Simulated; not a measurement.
# The stack of 1T-HfS2 under 1T-MgCl2, shifted by a third of the diagonal under a gate

Aim: charge, voltage and capacitance of the stack of 1T-HfS2 under 1T-MgCl2, shifted by a third of the diagonal in a field-effect set-up.

Main program and level: unnamed code; plane-wave DFT, PBE-D3(BJ), built-in PAW.

**1. Set-up**

The cell holds 6 atoms: 2 S, 1 Hf, 2 Cl and 1 Mg. Its edges and angles: a = 3.650 Å, b = 3.650 Å, c = 47.950 Å, α = 90.0°, β = 90.0°, γ = 120.0°. Regions: layer 1: 1T-HfS2, 3 atoms (2 S and 1 Hf); layer 2: 1T-MgCl2, 3 atoms (2 Cl and 1 Mg). Vacuum lies along c.

**2. Relaxation**

The starting cell is a guess, so the in-plane lattice and the atoms are relaxed first, with the slab cut off from its images along the normal.

Input file input.yaml:

```yaml
crystal:
  lattice:
    - [3.65, 0.0, 0.0]
    - [-1.825, 3.1609927238, 0.0]
    - [0.0, 0.0, 47.9501447939]
  atoms:
    - { symbol: S, position: [0.6666666667, 0.3333333333, 0.4118861389] }
    - { symbol: Hf, position: [0.0, 0.0, 0.4453809199] }
    - { symbol: S, position: [0.3333333333, 0.6666666667, 0.4788757008] }
    - { symbol: Cl, position: [0.0, 0.0, 0.5424834336] }
    - { symbol: Mg, position: [0.3333333333, 0.6666666667, 0.5652986474] }
    - { symbol: Cl, position: [0.6666666667, 0.3333333333, 0.5881138611] }
  periodic: [true, true, false]
kpoints:
  mp_grid: { grid: [12, 12, 1] }
hamiltonian:
  xc: pbe
  dispersion: d3bj
scf:
  occupations: { method: fermi_dirac, width: 0.05 }
  convergence: { dr2_threshold: 1.0e-09 }
relax:
  f_tol: 0.004
  max_steps: 90
  cell: {}
output:
  write_potential: true
  write_density: true
  volumetric_format: npy
```

Started as:

```bash
> dft run input.yaml --threads 4 --pin off --max-ram 12288MiB --backend cpu --events-out ev --progress --plain --runs-dir out
```

Numbers of over 12 decimals in the logs are rounded to 6 here.

The log of the run:

```text
Warning: relax.cell: scf.convergence.dr2_threshold = 1e-9 eV is looser than the 1.76259158635e-10 eV advised for a relaxation that steers and ends on the stress (1e-10 eV for each atom of the cell: 6, times the square of relax.cell.stress_2d_tol = 0.05 N/m over 18.5 Å (the atoms' height at the walk's start and 5 Å past either face), 2.710e-2 GPa, over a crystal's default 0.05). What an SCF threshold leaves in a stress goes as its square root, and in the free energy as the threshold itself, and one threshold admits the most on a small cell: [figures from the program's tests cut] Set scf.convergence.dr2_threshold to 1.76259158635e-10 eV or tighter. [rest of the remark cut]
Engine: dft, aarch64-unknown-linux-gnu
Pseudopotentials: kind: paw
Pseudopotential: S, paw, valence charge 6, recommended cutoff 420 eV (normal), S.paw
Pseudopotential: Hf, paw, valence charge 26, recommended cutoff 420 eV (normal), Hf.paw
Pseudopotential: Cl, paw, valence charge 7, recommended cutoff 420 eV (normal), Cl.paw
Pseudopotential: Mg, paw, valence charge 10, recommended cutoff 420 eV (normal), Mg.paw
Functional definition: PBE
  parameter kappa = 0.804
  parameter beta = 0.066725
  exchange = pbe_x(kappa = kappa, mu = beta*pi^2/3)
  correlation = pbe_c(beta = beta)
Crystal: 6 atoms, lattice volume = 553.231 Å³
Basis set: ecut = 420 eV, 10637 PW (Γ), exchange–correlation on 50×50×648 points (8 copies of the dense FFT grid, shifted against one another)
Bands: 38, of which v1, the nominal top of the filled ones, is band 31 counted from 1 (30 counted from 0)
Symmetry: 6 space group operations
Space group: P3m1 (ITA 156), of the structure as read, at distance tolerance 8.2e-5 Å
k-points: 19 of 144 (time reversal used)
Non-local potential: S, projectors of the file, l = 0: 2, l = 1: 2, l = 2: 2
Non-local potential: Hf, projectors of the file, l = 0: 3, l = 1: 2, l = 2: 2, l = 3: 3
Non-local potential: Cl, projectors of the file, l = 0: 2, l = 1: 2, l = 2: 2
Non-local potential: Mg, projectors of the file, l = 0: 3, l = 1: 2, l = 2: 1
PAW form: soft (Blöchl's): semilocal exchange-correlation on the pseudo side does not see the compensation charge
PAW one-centre angular grid: S, 110 points (default); XC on 64 Gauss nodes
PAW one-centre angular grid: Hf, 590 points (default); XC on 64 Gauss nodes
PAW one-centre angular grid: Cl, 110 points (default); XC on 64 Gauss nodes
PAW one-centre angular grid: Mg, 110 points (default); XC on 64 Gauss nodes
Initial density: superposition of atomic densities (neutral atoms: chi_scale 0, normalization atom), corrected by the library's trained network
Initial wavefunctions: pseudopotential atomic-orbital guess
Functional: x = pbe(κ = 0.804, μ = 0.219515), c = pbe(β = 0.066725)
SCF iter   1: F=—  HF=-21619.065116 eV  |F-HF|=—  |Δ(HF+E_count)|=         —  Δρ=7.34e-4  dr2=3.93e-2  ethr=1.77e-3  ⟨swp⟩=15.3  Hψ=5063  notcnv=0  defer=10
preconditioner: auto → Resta (q_TF=auto, 1.894 Å⁻¹)  ε∞=1.8  [insulator: Δε(μ)=0.846 eV  Ē_g=12.030 eV  σ=0.050 eV  W_gap=1.00  n_scr=28 (ndim 8)  ℏωp=10.7 eV  f_vac=0.752  D(μ)=0.00/eV (n_scr^D=0)  ε∞_Penn≈1.8  vacuum switching on, ρ_ref=1.0e-2 e/Å³]
SCF iter   2: F=—  HF=-21619.058426 eV  |F-HF|=—  |Δ(HF+E_count)|=   6.69e-3  Δρ=9.55e-4  dr2=2.59e-2  ethr=6.34e-5  ⟨swp⟩=3.8  Hψ=1824  notcnv=0  defer=34
SCF iter   3: F=—  HF=-21619.057380 eV  |F-HF|=—  |Δ(HF+E_count)|=   1.05e-3  Δρ=6.36e-4  dr2=2.37e-2  ethr=4.17e-5  ⟨swp⟩=3.3  Hψ=1056  notcnv=0  defer=34
SCF iter   4: F=—  HF=-21619.054694 eV  |F-HF|=—  |Δ(HF+E_count)|=   2.69e-3  Δρ=2.42e-4  dr2=6.82e-4  ethr=3.82e-5  ⟨swp⟩=2.6  Hψ=909  notcnv=0  defer=34
SCF iter   5: F=—  HF=-21619.054746 eV  |F-HF|=—  |Δ(HF+E_count)|=   5.17e-5  Δρ=1.44e-4  dr2=1.83e-4  ethr=1.10e-6  ⟨swp⟩=3.0  Hψ=1543  notcnv=0  defer=34
SCF iter   6: F=—  HF=-21619.054743 eV  |F-HF|=—  |Δ(HF+E_count)|=   3.59e-6  Δρ=6.83e-5  dr2=2.19e-5  ethr=2.94e-7  ⟨swp⟩=2.9  Hψ=1116  notcnv=0  defer=34
SCF iter   7: F=—  HF=-21619.054744 eV  |F-HF|=—  |Δ(HF+E_count)|=   1.74e-6  Δρ=1.31e-5  dr2=1.04e-6  ethr=3.54e-8  ⟨swp⟩=3.1  Hψ=1388  notcnv=0  defer=34
SCF iter   8: F=—  HF=-21619.054914 eV  |F-HF|=—  |Δ(HF+E_count)|=   1.69e-4  Δρ=4.05e-6  dr2=1.25e-7  ethr=1.68e-9  ⟨swp⟩=3.2  Hψ=1435  notcnv=0  defer=34
SCF iter   9: F=—  HF=-21619.054914 eV  |F-HF|=—  |Δ(HF+E_count)|=   8.40e-8  Δρ=1.36e-6  dr2=6.32e-9  ethr=2.01e-10  ⟨swp⟩=3.4  Hψ=1426  notcnv=0  defer=34
SCF iter  10: F=—  HF=-21619.054914 eV  |F-HF|=—  |Δ(HF+E_count)|=   1.09e-8  Δρ=4.35e-7  dr2=1.39e-9  ethr=1.61e-12  ⟨swp⟩=12.4  Hψ=6055  notcnv=0
SCF iter  11: F=-21619.054914 eV  HF=-21619.054914 eV  |F-HF|=4.07e-10  |Δ(HF+E_count)|=  1.09e-10  Δρ=1.20e-7  dr2=4.23e-11  ethr=1.61e-12  ⟨swp⟩=10.1  Hψ=4847  notcnv=0
SCF 1 converged in 11 iterations: F = -21619.054914 eV  dr2 = 4.23e-11
  greatest PAW one-centre occupation: 1.000 electrons in one spin orbital (limit 2), on the Mg atom at site 4 (counted from 0), in its partial waves of l = 0
relax step   1: F+E_penalty+E_count = -21619.05491360 eV  Δ(F+E_penalty+E_count) = +0.000e0 eV  max|allowed force component| = 2.329e0 eV/Å  Δτ_max = 0.0000 Å  P = +0.890 N/m  Ω = 553.231 Å³  fix = [c, alpha, beta]  reactions: c +0.000 N/m  (11 SCF iters, accepted)
Crystal: 6 atoms, lattice volume = 549.985 Å³
Basis set: ecut = 420 eV, 10601 PW (Γ), exchange–correlation on 50×50×648 points (8 copies of the dense FFT grid, shifted against one another)
Initial density: handed on by an earlier stage of this run
Initial wavefunctions: those handed on with the density
iter 1 solved again at ethr=4.99e-4 eV; its pass at ethr=3.10e-3 eV (dr2=3.09e-1 eV) is discarded
SCF iter   1: F=—  HF=-21619.932305 eV  |F-HF|=—  |Δ(HF+E_count)|=         —  Δρ=4.70e-3  dr2=3.81e-1  ethr=4.99e-4  ⟨swp⟩=2.9  Hψ=5085  notcnv=0
eigensolver tolerance schedule calibrated: the retry pair's looser diagonalisation under-reported the residual by θ = 0.19 (0.24/decade); ethr = c·dr2/N_el runs at the constant in force after the calibration composes with the one it found (an armed cap, an earlier calibration), c = 1.8e-2
preconditioner: auto → Resta (q_TF=auto, 1.896 Å⁻¹)  ε∞=1.8  [insulator: Δε(μ)=1.253 eV  Ē_g=12.122 eV  σ=0.050 eV  W_gap=1.00  n_scr=28 (ndim 8)  ℏωp=10.7 eV  f_vac=0.753  D(μ)=0.00/eV (n_scr^D=0)  ε∞_Penn≈1.8  vacuum switching on, ρ_ref=1.1e-2 e/Å³]
SCF iter   2: F=—  HF=-21619.858941 eV  |F-HF|=—  |Δ(HF+E_count)|=   7.34e-2  Δρ=2.44e-3  dr2=7.02e-2  ethr=1.10e-4  ⟨swp⟩=5.9  Hψ=2712  notcnv=0  defer=22
[...]
SCF iter   7: F=—  HF=-21619.937745 eV  |F-HF|=—  |Δ(HF+E_count)|=   2.83e-5  Δρ=1.54e-5  dr2=1.68e-6  ethr=4.55e-8  ⟨swp⟩=3.4  Hψ=1456  notcnv=0  defer=7
SCF iter   8: F=—  HF=-21619.937913 eV  |F-HF|=—  |Δ(HF+E_count)|=   1.68e-4  Δρ=4.56e-6  dr2=1.23e-7  ethr=2.70e-9  ⟨swp⟩=3.0  Hψ=1334  notcnv=0  defer=8
SCF iter   9: F=—  HF=-21619.937913 eV  |F-HF|=—  |Δ(HF+E_count)|=   3.51e-8  Δρ=1.22e-6  dr2=1.16e-8  ethr=1.98e-10  ⟨swp⟩=3.3  Hψ=1646  notcnv=0  defer=8
SCF iter  10: F=-21619.937913 eV  HF=-21619.937913 eV  |F-HF|=7.75e-10  |Δ(HF+E_count)|=   4.27e-9  Δρ=4.47e-7  dr2=7.33e-10  ethr=1.61e-12  ⟨swp⟩=10.4  Hψ=6905  notcnv=0
SCF 3 converged in 10 iterations: F = -21619.937913 eV  dr2 = 7.33e-10
relax step   3: F+E_penalty+E_count = -21619.93791308 eV  Δ(F+E_penalty+E_count) = -9.594e-2 eV  max|allowed force component| = 2.386e-1 eV/Å  Δτ_max = 0.1601 Å  P = +1.590 N/m  Ω = 530.290 Å³  energy of the carried Pulay correction = +4.335e-4 eV  fix = [c, alpha, beta]  reactions: c +0.000 N/m  (10 SCF iters, accepted)
[...]
relax step   4: F+E_penalty+E_count = -21619.96279884 eV  Δ(F+E_penalty+E_count) = -2.489e-2 eV  max|allowed force component| = 5.691e-2 eV/Å  Δτ_max = 0.1941 Å  P = +0.657 N/m  Ω = 538.948 Å³  energy of the carried Pulay correction = +2.677e-4 eV  fix = [c, alpha, beta]  reactions: c +0.000 N/m  (11 SCF iters, accepted)
[...]
relax step   5: F+E_penalty+E_count = -21619.96740397 eV  Δ(F+E_penalty+E_count) = -4.605e-3 eV  max|allowed force component| = 8.224e-2 eV/Å  Δτ_max = 0.0899 Å  P = +0.151 N/m  Ω = 544.236 Å³  energy of the carried Pulay correction = +1.678e-4 eV  fix = [c, alpha, beta]  reactions: c +0.000 N/m  (11 SCF iters, accepted)
[...]
relax step   6: F+E_penalty+E_count = -21619.96840986 eV  Δ(F+E_penalty+E_count) = -1.006e-3 eV  max|allowed force component| = 1.155e-2 eV/Å  Δτ_max = 0.0176 Å  P = -0.007 N/m  Ω = 543.659 Å³  energy of the carried Pulay correction = +1.787e-4 eV  fix = [c, alpha, beta]  reactions: c -0.000 N/m  (9 SCF iters, accepted)
[...]
relax step   7: F+E_penalty+E_count = -21619.96843967 eV  Δ(F+E_penalty+E_count) = -2.981e-5 eV  max|allowed force component| = 8.708e-4 eV/Å  Δτ_max = 0.0053 Å  P = +0.003 N/m  Ω = 543.727 Å³  energy of the carried Pulay correction = +1.774e-4 eV  fix = [c, alpha, beta]  reactions: c +0.000 N/m  (8 SCF iters, accepted)
Initial wavefunctions: pseudopotential atomic-orbital guess (no wavefunctions were taken with the density)
iter 1 solved again at ethr=1.56e-7 eV; its pass at ethr=3.10e-3 eV (dr2=9.66e-5 eV) is discarded
SCF iter   1: F=—  HF=-21619.968088 eV  |F-HF|=—  |Δ(HF+E_count)|=         —  Δρ=6.06e-6  dr2=3.43e-8  ethr=1.56e-7  ⟨swp⟩=6.3  Hψ=8959  notcnv=0
eigensolver tolerance schedule: the retry pair's looser diagonalisation over-reported the residual by 2818.05 of it (diagonalisation noise at 0.16 of the residual, at the tolerance the schedule requests for it); recorded, not acted on — ethr = c·dr2/N_el stays at c = 1.0e-1
SCF iter   2: F=—  HF=-21619.968254 eV  |F-HF|=—  |Δ(HF+E_count)|=   1.66e-4  Δρ=3.77e-6  dr2=3.16e-8  ethr=5.52e-11  ⟨swp⟩=5.4  Hψ=2702  notcnv=0
SCF iter   3: F=—  HF=-21619.968254 eV  |F-HF|=—  |Δ(HF+E_count)|=   2.16e-9  Δρ=1.87e-6  dr2=4.54e-9  ethr=5.09e-11  ⟨swp⟩=2.1  Hψ=1293  notcnv=0
SCF iter   4: F=—  HF=-21619.968254 eV  |F-HF|=—  |Δ(HF+E_count)|=   6.74e-9  Δρ=7.72e-7  dr2=4.98e-9  ethr=7.32e-12  ⟨swp⟩=3.0  Hψ=1509  notcnv=0
SCF iter   5: F=-21619.968254 eV  HF=-21619.968254 eV  |F-HF|=4.58e-10  |Δ(HF+E_count)|=  1.09e-10  Δρ=2.83e-7  dr2=4.14e-10  ethr=1.61e-12  ⟨swp⟩=16.8  Hψ=6676  notcnv=0
SCF 8 converged in 5 iterations: F = -21619.968254 eV  dr2 = 4.14e-10
relax step   8: F+E_penalty+E_count = -21619.96825383 eV  Δ(F+E_penalty+E_count) = +1.858e-4 eV  max|allowed force component| = 8.862e-4 eV/Å  Δτ_max = 0.0000 Å  P = +0.003 N/m  Ω = 543.727 Å³  fix = [c, alpha, beta]  reactions: c +0.000 N/m  stress off target by 3.47e-3 N/m on what of the cell is left free  SCF on the basis re-selected at this cell (its energy is not comparable with the rows above)  (5 SCF iters)
basis re-selected at this cell: Δ(F+E_penalty+E_count) = +1.858e-4 eV, ΔP = +0.000 N/m vs the last step (what re-selecting the basis moved, of the pressure what is left beyond the Pulay correction that the steps carried, after the strain that the cell walked since its last selection, with what the two solves' SCF thresholds leave and, on support functions, any second-order correction that the steps lacked; it is no m [...]
WARN: The output density's exchange-correlation potential varies sharply where the density is thin. Do not read a vacuum level from v_tot or v_xc, or from such a field of the output density. On a cell that repeats whose density bears no net charge and no dipole along the vacuum's axis use v_es (v_loc + v_h of the components); under efield.dipole_correction with no amplitude use v_es + v_field, which holds any externa [...]
SCF converged after 5 iterations
Free energy (F): -21619.968254 eV
Harris-Foulkes:  -21619.968254 eV  (|F-HF|=4.58e-10)
Internal energy: -21619.968253 eV  (E = F + TS)
E sigma→0 (E₀):  -21619.968254 eV
Entropy (-TS):   -0.000000 eV (-0.000 meV/atom)
Fermi energy:    -5.749159 eV
--- Per-component energies (eV) ---
  E_band       = -1440.953629
  E_kinetic    = 1034.769672
  E_local      = -270858.886029  (includes V_loc(G=0)·N_el)
  E_nonlocal   = -1034.735378
  E_hartree    = 134374.524256
  E_xc         = -738.582768
  E_vxc        = -723.856855  (∫ρ·V_xc dr)
  E_paw        = -9738.794635  (= ΣΔE_a)
  E_vpaw       = 1392.702906  (= ΣTr[D̂ρ^β])
  E_aug_tail   = 0.000180  (compensation charges beyond the density's cutoff)
  E_ewald      = 125343.143284
  E_disp       = -1.406837  (pairwise vdW)
  E_smearing   = -0.000000  (= −TS)
  E_closure    = -0.000000  (closes the sum)
  Σ components = -21619.968254   (vs F -21619.968254, Δ=0.00e0)
--- Forces (eV/Å), atoms counted from 1 ---
  atom   1  S      0.00000000    -0.00000000    -0.00008738
  atom   2  Hf    -0.00000000     0.00000000     0.00088560
  atom   3  S      0.00000000     0.00000000     0.00018246
  atom   4  Cl     0.00000000     0.00000000    -0.00036040
  atom   5  Mg     0.00000000    -0.00000000    -0.00018702
  atom   6  Cl     0.00000000    -0.00000000    -0.00043708
  max |Σ_I F_I| component: 3.82e-6 eV/Å
--- 2D stress c σ (N/m, compression-positive) ---
        0.003468      -0.000000      -0.000000
        0.000000       0.003468       0.000000
       -0.000000       0.000000       0.000000
  P = ½ c Tr σ = 0.0035 N/m
--- Band table (eV; the first three rows and the last of 19) ---
  k-point 0: bands = [... 27 lower, -8.2717, -7.1314, -6.3324, -6.3324, -4.2696, -4.2696, -3.5582, -2.0408, ... 3 higher]
  k-point 1: bands = [... 27 lower, -8.2933, -6.9879, -6.8415, -6.5350, -4.2451, -4.0152, -3.3935, -1.7954, ... 3 higher]
  k-point 2: bands = [... 27 lower, -8.3586, -7.8338, -6.9190, -6.7939, -4.4093, -3.4929, -3.0175, -1.4654, ... 3 higher]
  k-point 18: bands = [... 27 lower, -8.7592, -8.2273, -8.2218, -8.0821, -3.5052, -2.7225, -2.7159, -0.4831, ... 3 higher]
  the weakly bound empty levels are not read free of the cell's end (no_gap_told)
--- Relaxed structure (7 steps of the walk, 7 accepted, 1 SCFs on fresh bases) ---
  F+E_penalty+E_count = -21619.96825383 eV   max|allowed force component| = 8.862e-4 eV/Å   (the final SCF, on the basis selected at the relaxed cell)
  cell:  # Å, volume = 543.7268 Å³
    - [3.618513, 0, 0]
    - [-1.809256, 3.133724, 0]
    - [0, 0, 47.9501447939]
  atoms:
    - { symbol: S, position: [0.666667, 0.333333, 0.413095] }
    - { symbol: Hf, position: [0, 0, 0.443437] }
    - { symbol: S, position: [0.333333, 0.666667, 0.473720] }
    - { symbol: Cl, position: [0, 0, 0.538488] }
    - { symbol: Mg, position: [0.333333, 0.666667, 0.567215] }
    - { symbol: Cl, position: [0.666667, 0.333333, 0.596084] }
```

The job ended after 1.8 min (4 threads of Arm Neoverse V1, shared host; peak memory 1 GiB).

Relaxation path:

```
step  energy less that of the first step (eV)  largest force component (eV/Å)  volume (Å³)
   1                                   0.0000                          2.3286       553.23
   2                                  -0.7871                          0.9403       549.98
   3                                  -0.8830                          0.2386       530.29
   4                                  -0.9079                          0.0569       538.95
   5                                  -0.9125                          0.0822       544.24
   6                                  -0.9135                          0.0115       543.66
   7                                  -0.9135                          0.0009       543.73
  8*                                  -0.9133                          0.0009       543.73
```

Relaxation steps marked * repeat the geometry before them on a plane-wave basis chosen anew for their cell, so energy and pressure can jump there.

Forces are held to the 6 operations that the run works with; a distortion that breaks them can't arise in this run.

```
cell as run  before  after  change
      a (Å)   3.650  3.619  -0.9 %
      b (Å)   3.650  3.619  -0.9 %
```

The atoms that moved most (Å, along periodic axes as changes of fractional coordinates times the final cell, across vacuum about the mean position):

```
atom     dx     dy      dz  length
 Cl6  0.000  0.000   0.382   0.382
  S3  0.000  0.000  -0.247   0.247
 Cl4  0.000  0.000  -0.192   0.192
 Hf2  0.000  0.000  -0.093   0.093
 Mg5  0.000  0.000   0.092   0.092
  S1  0.000  0.000   0.058   0.058
```

The relaxed structure:

```cif
data_structure
_symmetry_space_group_name_H-M 'P 1'
_symmetry_Int_Tables_number 1
_cell_length_a 3.6185
_cell_length_b 3.6185
_cell_length_c 47.9501
_cell_angle_alpha 90.000
_cell_angle_beta 90.000
_cell_angle_gamma 120.000
_cell_volume 543.73
loop_
_atom_site_label
_atom_site_type_symbol
_atom_site_fract_x
_atom_site_fract_y
_atom_site_fract_z
_atom_site_occupancy
S1 S 0.66667 0.33333 0.41309 1
Hf2 Hf 0.00000 0.00000 0.44344 1
S3 S 0.33333 0.66667 0.47372 1
Cl4 Cl 0.00000 0.00000 0.53849 1
Mg5 Mg 0.33333 0.66667 0.56722 1
Cl6 Cl 0.66667 0.33333 0.59608 1
```

The lattice constant a goes from 3.650 to 3.619 Å.

[end of part 1 of 4]

[Logs are printed without paths, hosts, clocks, repeated set-up lines and the standing remarks that a program may print on its own settings, such as how far it seeks lower states.]

[Hosts, paths, dates, database ids (printed as entryN), source tags and the programs' standing remarks are cut or masked in the printed files.]

[Maps of the electrostatic potential energy from the program leave out the sawtooth potential of an applied field or a dipole correction, so their vacuum need not be flat; planar profiles and work functions include it.]
